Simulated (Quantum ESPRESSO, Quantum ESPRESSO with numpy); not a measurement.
# Carriers in AlGa7N8 (alloy, x = 0.875, one random ordering in a cell of 16 atoms, cell built by hand), part 2 of 2

Aim: where do the bands of AlGa7N8 (alloy, x = 0.875, one random ordering in a cell of 16 atoms, cell built by hand) have their extrema, how heavy are electrons and holes, and what Seebeck coefficient follows?

Quantum ESPRESSO 7.5; DFT PBEsol, scalar-relativistic, plane waves, GBRV ultrasoft pseudopotentials.

So far. Step 6 (Bands along a path): On this path the gap is direct, 1.98 eV, with the valence top at Γ and the conduction bottom at Γ. Step 7 (Curvature at the band edges): The refined gap is 1.984 eV, within a few meV of the value on the ground-state mesh. The valence top is threefold here, which spin–orbit coupling would split.

The structure was built from a prototype and need not be the compound's stable phase.

**8. Transport from the interpolated bands**

The bands are interpolated by star functions and summed on a fine mesh. With rigid bands and one relaxation time τ, the Seebeck coefficient is free of τ and the conductivities scale with it.

This step: DFT PBEsol, scalar-relativistic, plane waves, GBRV ultrasoft pseudopotentials (Quantum ESPRESSO with numpy post-processing).

Numbers from this step:

* hole density-of-states mass at 300 K: 2.94 m_e, all valleys
* electron density-of-states mass at 300 K: 0.173 m_e, all valleys; rough where light
* gap used: 1.984 eV

Rigid bands, constant relaxation time; rows that the mesh does not resolve are left out; x, y and z agree. Transport, by row, the first 40 of 44 rows:

```
T (K)  doping (cm^-3, + holes)  mu - E_VBM (eV)  S x (uV/K)  sigma/tau x (1/(Ω m s))  kappa_e/tau x (W/(m K s))  S² sigma/tau x (W/(m K² s))  R_H, B along z (cm³/C)  Lorenz number (1e-8 V²/K²)  conductivity mass (m_e)  minority/majority carriers  mean S with tau ~ 1/DOS (uV/K)
  300                 -1.00e21            3.163        -9.2                  6.20e19                    4.61e14                       5.30e9                 -0.0062                        2.48                    0.455                    9.40e-55                             4.7
  300                 -3.00e20             2.64       -15.8                  2.62e19                    1.92e14                       6.53e9                 -0.0208                        2.44                    0.323                    1.90e-45                            -4.7
  300                 -1.00e20            2.347       -30.2                  1.08e19                    7.86e13                       9.88e9                 -0.0625                        2.42                     0.26                    4.70e-40                           -11.3
  300                 -3.00e19            2.163       -58.6                  3.84e18                    2.67e13                      1.32e10                  -0.209                        2.32                     0.22                    1.90e-36                           -37.7
  300                 -1.00e18            1.973      -270.3                  1.53e17                    8.58e11                      1.12e10                   -6.24                        1.87                    0.184                    9.10e-32                          -222.9
  300                 -1.00e17            1.909      -464.7                  1.54e16                    8.47e10                       3.33e9                   -62.4                        1.83                    0.183                    1.10e-29                          -413.4
  300                  1.00e17           0.1847       862.5                  2.72e15                    1.52e10                       2.03e9                    71.1                        1.85                     1.03                    1.10e-29                           804.7
  300                  1.00e18           0.1251       664.1                  2.73e16                    1.52e11                      1.20e10                     7.1                        1.85                     1.03                    1.10e-31                           606.4
  300                  3.00e18           0.0966       569.5                  8.18e16                    4.55e11                      2.65e10                    2.37                        1.85                     1.03                    1.20e-32                           512.2
  300                  1.00e19           0.0651       466.1                  2.73e17                    1.52e12                      5.94e10                   0.707                        1.85                     1.03                    1.10e-33                           409.7
  300                  3.00e19           0.0355       372.3                  8.24e17                    4.56e12                      1.14e11                   0.233                        1.84                     1.03                    1.10e-34                           318.5
  300                  1.00e20          4.00e-4       271.2                  2.79e18                    1.53e13                      2.05e11                   0.068                        1.83                     1.01                    8.70e-36                           225.5
  300                  3.00e20          -0.0388       181.4                  8.63e18                    4.76e13                      2.84e11                  0.0214                        1.84                    0.979                    6.40e-37                           150.5
  300                  1.00e21          -0.1063        91.9                  2.96e19                    1.84e14                      2.50e11                 0.00597                        2.08                    0.952                    1.40e-38                            71.1
  600                 -3.00e20            2.635       -33.1                  2.60e19                    3.74e14                      2.85e10                 -0.0208                        2.39                    0.325                    9.80e-23                            -9.8
  600                 -1.00e20            2.339       -59.5                  1.07e19                    1.48e14                      3.79e10                 -0.0626                         2.3                    0.263                    9.10e-20                           -24.1
  600                 -3.00e19            2.148      -110.4                  3.72e18                    4.76e13                      4.54e10                   -0.21                        2.13                    0.227                    1.20e-17                           -70.7
  600                 -1.00e19            2.042      -179.6                  1.34e18                    1.59e13                      4.31e10                   -0.63                        1.98                    0.211                    2.80e-16                          -134.4
  600                 -3.00e18             1.96      -272.2                  4.15e17                    4.71e12                      3.07e10                    -2.1                        1.89                    0.204                    4.50e-15                          -223.3
  600                 -1.00e18            1.898      -363.4                  1.40e17                    1.56e12                      1.85e10                    -6.3                        1.86                    0.201                    4.60e-14                            -313
  600                 -1.00e17            1.776      -560.2                  1.41e16                    1.56e11                       4.41e9                     -63                        1.85                      0.2                    4.80e-12                          -508.9
  600                  1.00e17           0.4288       938.6                  2.86e15                    2.85e10                       2.52e9                    62.8                        1.66                    0.984                    4.90e-12                           899.7
  600                  1.00e18           0.3097       740.2                  2.86e16                    2.85e11                      1.57e10                    6.28                        1.66                    0.984                    4.90e-14                           701.3
  600                  3.00e18           0.2529       645.5                  8.59e16                    8.55e11                      3.58e10                    2.09                        1.66                    0.984                    5.40e-15                           606.7
  600                  1.00e19           0.1903       541.8                  2.86e17                    2.85e12                      8.41e10                   0.627                        1.66                    0.984                    4.80e-16                           503.1
  600                  3.00e19           0.1327       447.3                  8.60e17                    8.58e12                      1.72e11                   0.209                        1.66                    0.983                    5.30e-17                             409
  600                  1.00e20           0.0676       344.1                  2.87e18                    2.88e13                      3.40e11                  0.0622                        1.67                    0.981                    4.50e-18                           307.2
  600                  3.00e20           0.0027       250.9                  8.66e18                    8.86e13                      5.45e11                  0.0204                        1.71                    0.977                    4.30e-19                             217
  600                  1.00e21          -0.0877       153.6                  2.88e19                    3.15e14                      6.81e11                 0.00598                        1.82                    0.977                    2.20e-20                           123.9
  900                 -3.00e20            2.625       -49.7                  2.57e19                    5.41e14                      6.35e10                 -0.0209                        2.34                    0.328                    5.00e-15                           -15.4
  900                 -1.00e20            2.324       -87.3                  1.05e19                    2.07e14                      7.97e10                  -0.063                         2.2                     0.27                    7.30e-13                             -41
  900                 -3.00e19            2.122        -153                  3.56e18                    6.50e13                      8.34e10                  -0.211                        2.03                    0.237                    3.30e-11                          -102.6
  900                 -1.00e19            1.998      -231.6                  1.26e18                    2.18e13                      6.74e10                  -0.634                        1.93                    0.224                    4.90e-10                          -178.7
  900                 -3.00e18             1.89      -328.9                  3.86e17                    6.53e12                      4.17e10                   -2.12                        1.88                    0.219                     6.60e-9                          -274.4
  900                 -1.00e18              1.8      -421.5                  1.30e17                    2.17e12                      2.30e10                   -6.35                        1.86                    0.217                     6.30e-8                          -366.5
  900                 -1.00e17            1.619      -619.1                  1.30e16                    2.17e11                       4.98e9                   -63.5                        1.86                    0.217                     6.50e-6                          -563.7
  900                  1.00e17           0.6926       980.3                  2.81e15                    3.92e10                       2.70e9                    60.4                        1.55                        1                     6.50e-6                           939.1
  900                  1.00e18            0.514         782                  2.81e16                    3.86e11                      1.72e10                    6.04                        1.53                        1                     6.50e-8                           745.7
  900                  3.00e18           0.4287       687.3                  8.43e16                    1.16e12                      3.98e10                    2.01                        1.53                        1                     7.20e-9                           651.1
  900                  1.00e19           0.3351       583.6                  2.81e17                    3.86e12                      9.57e10                   0.604                        1.53                        1                    6.40e-10                           547.4
```

Mean of the diagonal. Table of Seebeck coefficient by p-type doping:

```
p-type doping (cm^-3)  300 K (μV/K)  600 K (μV/K)  900 K (μV/K)
               1.0e17           862           939           980
               1.0e18           664           740           782
               3.0e18           570           646           687
               1.0e19           466           542           584
               3.0e19           372           447           489
               1.0e20           271           344           386
               3.0e20           181           251           292
               1.0e21          91.9           154           191
```

The density of states has structure finer than the step of the table below, so its rows give means over 0.1 eV, whole bins alone (the curve runs from -1.5 to 3.48 eV). Peaks (eV: height): -1.36: 12.0, -1.00: 12.1, -0.82: 10.5.

Table of density of states by energy, zero at the valence-band maximum; means over each step:

```
energy (eV)  density of states (states/eV/cell)
       -1.4                                11.0
       -1.3                                11.3
       -1.2                                11.0
       -1.1                                11.3
       -1.0                                11.0
       -0.9                                8.80
       -0.8                                9.06
       -0.7                                6.44
       -0.6                                5.12
       -0.5                                5.56
       -0.4                                4.99
       -0.3                                3.90
       -0.2                                3.26
       -0.1                                2.31
        0.0                               0.495
        0.1                                   0
        0.2                                   0
        0.3                                   0
        0.4                                   0
        0.5                                   0
        0.6                                   0
        0.7                                   0
        0.8                                   0
        0.9                                   0
        1.0                                   0
        1.1                                   0
        1.2                                   0
        1.3                                   0
        1.4                                   0
        1.5                                   0
        1.6                                   0
        1.7                                   0
        1.8                                   0
        1.9                                   0
        2.0                              0.0105
        2.1                              0.0372
        2.2                              0.0523
        2.3                              0.0799
        2.4                              0.0995
        2.5                               0.126
        2.6                               0.148
        2.7                               0.172
        2.8                               0.206
        2.9                               0.240
        3.0                               0.270
        3.1                               0.313
        3.2                               0.363
        3.3                               0.622
        3.4                               0.879
```

Settings: bands on 8×8×8 points, 216 star functions (5 a point), sums on 60×60×60; no shift of the gap.

The thermal density-of-states mass of electrons, 0.17 mₑ, agrees with 0.18 mₑ from the curvature and the valley count.

**9. Summary of results**

| Item | Value |
| --- | --- |
| gap | 1.984 eV, direct |
| valence-band maximum | Γ |
| conduction-band minimum | Γ |
| electron masses (mₑ) | 0.177, 0.177, 0.177 |
| hole masses along [100], from the top branch down (mₑ) | 0.94, 0.94, 0.182 |
| hole masses along [111], from the top branch down (mₑ) | 2.2, 2.2, 0.149 |
| Seebeck coefficient at 300 K, p-type 1e19 cm⁻³ (x, y, z) | 466, 466, 466 µV/K |

What this shows: AlGa7N8 (alloy, x = 0.875, one random ordering in a cell of 16 atoms, cell built by hand) has a direct gap of 1.98 eV at this level, from Γ to Γ, with conductivity masses of 0.18 mₑ (from the curvature) for electrons and 1.0 mₑ (thermal average) for holes. The conduction valley is nearly isotropic. The valence top is 3-fold degenerate, so holes have several branches whose masses depend on direction. Spin–orbit coupling, left out here, would split a branch off, which lowers the hole density of states and the p-type Seebeck coefficient. At 1e20 cm⁻³ and 300 K the power factor over τ is larger for holes, by a factor of 21; equal relaxation times are assumed, which favours heavy bands. In a two-band k·p picture mₑ/m* = 1 + E_P/E_g, which gives a Kane energy of 9 eV: the mass scales with the gap, so a level that opens the gap makes the electrons heavier. Between 1e17 and 1e18 cm⁻³ the Seebeck coefficient of holes falls by 198 µV/K, the (k/e) ln 10 = 198 µV/K a decade of a non-degenerate gas. Semilocal functionals usually give gaps that are too small, and light masses that are too light along with them. Spin–orbit coupling is left out, which can shift and split bands of the heavier elements. One small ordered cell stands for the alloy; a random alloy has other splittings and another bowing.

Wall times in the study that this comes from, which may hold more runs than are used here (Quantum ESPRESSO's pw.x, PBEsol, AlGa7N8, 16 atoms, cutoff 45 Ry), all on 4 MPI ranks of Intel Xeon Platinum 8259CL at 2.50GHz (Skylake/Cascade Lake), shared host:

| run | k-mesh | dense mesh | runs | wall time |
| --- | --- | --- | --- | --- |
| SCF | 4×4×4 | – | 1 | 49 s |
| cell relaxation | 6×6×6 | – | 1 | 8.5 min |
| SCF | 6×6×6 | – | 1 | 1.7 min |
| states at fixed density | 8×8×8 | 8×8×8 | 1 | 1.8 min |
| bands at fixed density | – | – | 2 | 3 to 5.8 min each |

Each time is that of one step. Some steps read the files of earlier runs, which need not all be listed here.

[Launcher and loader lines and one remark on files are left out of these logs.]

[Logs are printed without paths, hosts, clocks, repeated set-up lines and the standing remarks that a program may print on its own settings, such as how far it seeks lower states.]

[Hosts, paths, dates, database ids (printed as entryN), source tags and the programs' standing remarks are cut or masked in the printed files.]
